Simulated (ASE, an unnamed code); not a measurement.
# How settings change the result for Be(11-20)/LiH3O2(111) interface (228 atoms), part 2 of 2

Aim: see how far forces, energy and pressure of Be(11-20)/LiH3O2(111) interface (228 atoms) move when the settings change, and what each change costs. A setting counts as converged where the r.m.s. difference of forces stays under 1 % of the r.m.s. force.

unnamed code; Kohn-Sham DFT, PBE, PAW (set soft_2), plane waves.

The cell: 132 Be, 16 Li, 48 H and 32 O. The host structure and its lattice constant were typed by rule, without a check against the phase diagram.

So far. Step 8 (Accuracy high): Forces differ from the reference by 0.01 meV/Å r.m.s., 0.0012 % of their size, well within a tolerance of 1 %. Step 9 (Γ point alone): Forces differ from the reference by 57 meV/Å r.m.s., 6.8 % of their size, far over a tolerance of 1 %; the energy by -11 meV/atom and the pressure by -0.021 GPa. The setting is coarser than the default on purpose.

### 12. Structure statistics

Bonds and neighbours are counted at the geometry of the runs.

Density 1.50 g/cm³, 9.019 Å³ an atom.

Pair distribution functions g(r), in bins of 0.2 Å:

```csv
r (Å),total,Be-Be,Be-H,Be-O,Be-Li,H-H,H-O
0.90,0.36,0.00,0.00,0.00,0.00,0.00,6.15
1.10,1.02,0.00,0.00,0.00,0.00,0.00,17.38
1.30,0.00,0.00,0.00,0.00,0.00,0.00,0.00
1.50,0.08,0.00,0.00,0.00,0.00,1.72,0.00
1.70,0.25,0.00,0.00,0.00,0.00,2.69,2.25
1.90,0.72,0.00,0.03,0.27,0.00,6.06,0.48
2.10,0.70,1.07,0.03,0.09,0.00,5.21,0.00
2.30,3.91,11.12,0.12,0.18,0.21,0.00,0.81
2.50,0.49,0.00,0.21,0.28,0.38,1.81,0.00
2.70,0.47,0.00,0.32,0.19,0.16,0.00,3.04
2.90,0.59,0.00,0.35,0.21,0.32,1.58,4.97
3.10,1.17,1.77,0.31,0.34,0.24,2.14,2.58
3.30,0.99,1.06,0.32,0.62,0.36,4.04,1.12
3.50,0.73,0.71,0.42,0.38,0.45,0.94,1.61
3.70,0.57,0.25,0.44,0.44,0.45,0.93,2.06
3.90,2.03,4.62,0.47,0.36,0.50,0.48,1.28
4.10,0.76,0.24,0.55,0.50,0.59,2.38,3.04
4.30,1.58,3.13,0.58,0.59,0.54,1.38,1.17
4.50,0.77,0.84,0.53,0.62,0.44,1.22,1.27
4.70,0.64,0.14,0.58,0.80,0.70,1.16,0.59
4.90,0.50,0.00,0.68,0.72,0.58,1.33,0.55
5.10,1.00,1.60,0.79,0.68,0.76,1.14,0.79
5.30,1.18,1.73,0.79,0.71,0.74,0.65,2.19
5.50,1.12,1.59,0.79,0.85,0.91,1.03,0.73
5.70,1.00,0.55,0.83,0.87,0.85,2.50,2.53
5.90,1.15,1.52,0.92,0.86,0.82,1.15,1.42
6.10,1.32,1.94,0.93,0.93,1.06,1.43,0.87
6.30,0.74,0.37,0.97,0.97,1.00,1.20,0.53
```

Bonds by pair of elements; cutoffs follow the first minimum of g(r), held within bounds set by covalent radii, and pairs that aren't listed don't count as bonded:

```csv
pair A-B,cutoff (Å),bonds,mean length (Å),spread (Å),shortest (Å),B about A,A about B
Be-Be,2.73,660,2.25,0.04,2.16,10,10
Be-O,2.15,7,1.94,0.1,1.81,0.053,0.219
Be-Li,3.47,41,3.00,0.361,2.33,0.311,2.56
H-O,1.21,48,1.05,0.049,0.958,1,1.5
O-Li,2.43,56,1.97,0.035,1.88,1.75,3.5
Li-Li,2.93,8,2.50,0.013,2.48,1,1
```

How many atoms have how many bonded neighbours:

```csv
element,mean,1,3,4,6,7,8,9,10,11,12
Be,10.4,0,0,0,0,13,20,9,2,40,48
H,1,48,0,0,0,0,0,0,0,0,0
Li,7.06,0,0,0,6,6,1,3,0,0,0
O,3.47,0,17,15,0,0,0,0,0,0,0
```

Hydrogen bonds between water molecules (O–O under 3.5 Å, H–O···O angle under 30°):

```csv
hydrogen bonds to other water,molecules
0,16
```

First shells of the ions:

```csv
ion,count,shell,mean number
Li,16,water O within 2.7 A,1.5
```

Counting bonds as in the table, 36 % of Be atoms have 12, all H atoms have 1, 38 % of Li atoms have 6 and as many 7 and 53 % of O atoms have 3 bonded neighbours. The 16 water molecules hold 0 hydrogen bonds each to other water on average. Ion shells in this frame: Li 1.5 (water O within 2.7 Å).

The surroundings of Li134, one of the 16 Li atoms, nearest first, numbered as they follow in the input and with coordinates relative to it.

```csv
atom,x,y,z,distance (Å),bonds,Fx,Fy,Fz (eV/Å)
Li134,0.00,0.00,0.00,0.00,7,0.46,-0.24,0.24
O150,1.01,1.41,0.81,1.92,4,-0.19,3.83,-1.04
O156,-1.25,-1.00,1.09,1.94,3,1.36,0.38,1.10
O203,1.40,-1.42,-0.40,2.03,3,0.48,-0.64,-0.19
Be119,-0.33,-0.13,-2.31,2.34,8,0.20,-0.23,-1.73
H139,0.22,2.22,0.86,2.39,1,2.11,-1.84,1.18
H148,-2.09,-1.09,0.65,2.45,1,-0.44,-0.01,-0.31
Li136,0.11,-2.41,0.70,2.52,6,0.16,0.25,-0.24
H195,2.26,-1.27,0.06,2.59,1,-0.78,0.06,-0.29
H188,1.77,2.03,0.40,2.72,1,-1.73,-1.98,0.57
H165,-1.73,0.31,2.15,2.78,1,-1.97,1.79,-1.22
```

The column of bonds counts only the pairs Be-Be within 2.73 Å, Be-O within 2.15 Å, Be-Li within 3.47 Å, H-O within 1.21 Å, O-Li within 2.43 Å, Li-Li within 2.93 Å; other neighbours, such as metal atoms beside each other in a compound, aren't counted, and periodic images can show an atom twice.

### 13. Results

```yaml
free_energy_per_atom: -150.9780 eV/atom
density: 1.503 g/cm³
pressure: -4.826 GPa
r_m_s_force_component: 0.8318 eV/Å
wall_time_of_the_8_dft_runs: 15 min
```

Tightening the reference moves its forces by 0.39 % with a cutoff of 500 eV and 0.0012 % with the preset high at the same cutoff, within the tolerance. No finished run tests a denser k-mesh on its own, so convergence there is open, and in a cell without a clear gap sampling can be the largest error. Of the other numerical variants, support functions medium (0.73 %) stays within 1 % of the reference; cutoff 350 eV (1.4 %) and Γ point alone (6.8 %) lie over 1 %. Among the changes of functional, dispersion, potentials or spin set against this reference, functional r2SCAN (500 eV) moves the forces most, by 154 meV/Å r.m.s. (18 %). At 228 atoms the run with support functions medium takes roughly 2.4 times the time of plane waves (whose run also made extra analyses, so the like-for-like ratio is larger), in 16 SCF cycles against 13. In energy the support functions at preset levels lie below plane waves at 420 eV. Their grid holds more waves than that cutoff, so part of the difference is likely the reference's own basis error.

5 levels are partly filled, by over 2 % (on the run's k-points): no clear gap opens at this level. Levels of broken or missing bonds inside a gap of the host would look the same. Forces differ by site in this geometry: Be atoms with 9 neighbours bear 1.1 eV/Å on average, against 0.33 eV/Å for those with 12. Counting bonds as in the table, 36 % of Be atoms have 12, all H atoms have 1, 38 % of Li atoms have 6 and as many 7 and 53 % of O atoms have 3 bonded neighbours. The 16 water molecules hold 0 hydrogen bonds each to other water on average.

What to keep in mind: The geometry was built by rule, was displaced at random and isn't relaxed at this level: its force components are 0.83 eV/Å r.m.s. The stress is far from hydrostatic: its diagonal is -6.3, -5.0, -3.1 GPa, compression counted positive. The pressure of -4.8 GPa belongs to a cell and atoms that aren't relaxed at this level.

Measured cost of this study's runs, whether or not they are used above (Li4Be33H12O8, 228 atoms), on shared hosts:

| program | run | level | k-mesh | cutoff | hardware | runs | wall time |
| --- | --- | --- | --- | --- | --- | --- | --- |
| ASE | building the cell | – | – | – | 1 thread of Intel Xeon at 2.80GHz (Skylake/Cascade Lake) | 1 | 2 s |
| unnamed code | SCF and DOS | PBE | 1×2×1 | 420 eV | 4 threads of Intel Xeon Platinum 8488C (Sapphire Rapids) | 2 | 76 to 80 s each |
| unnamed code | SCF and DOS | – | 1×2×1 | 420 eV | 4 threads of Intel Xeon Platinum 8488C (Sapphire Rapids) | 1 | 1.8 min |
| unnamed code | SCF and DOS | r2SCAN | 1×2×1 | 500 eV | 4 threads of Intel Xeon Platinum 8488C (Sapphire Rapids) | 1 | 3.6 min |
| unnamed code | SCF | PBE, medium-accuracy support functions | 1×2×1 | 464 eV | 4 threads of Intel Xeon Platinum 8488C (Sapphire Rapids) | 1 | 3.1 min |
| unnamed code | SCF and DOS | PBE | 1×2×1 | 350 eV | 4 threads of Intel Xeon Platinum 8488C (Sapphire Rapids) | 1 | 58 s |
| unnamed code | SCF and DOS | PBE | 1×2×1 | 500 eV | 4 threads of Intel Xeon Platinum 8488C (Sapphire Rapids) | 1 | 2.1 min |
| unnamed code | SCF and DOS (altered settings) | PBE | 1×1×1 | 420 eV | 4 threads of Intel Xeon Platinum 8488C (Sapphire Rapids) | 1 | 29 s |

[Logs are printed without paths, hosts, clocks, repeated set-up lines and the standing remarks that a program may print on its own settings, such as how far it seeks lower states.]

[Hosts, paths, dates, database ids (printed as entryN), source tags and the programs' standing remarks are cut or masked in the printed files.]
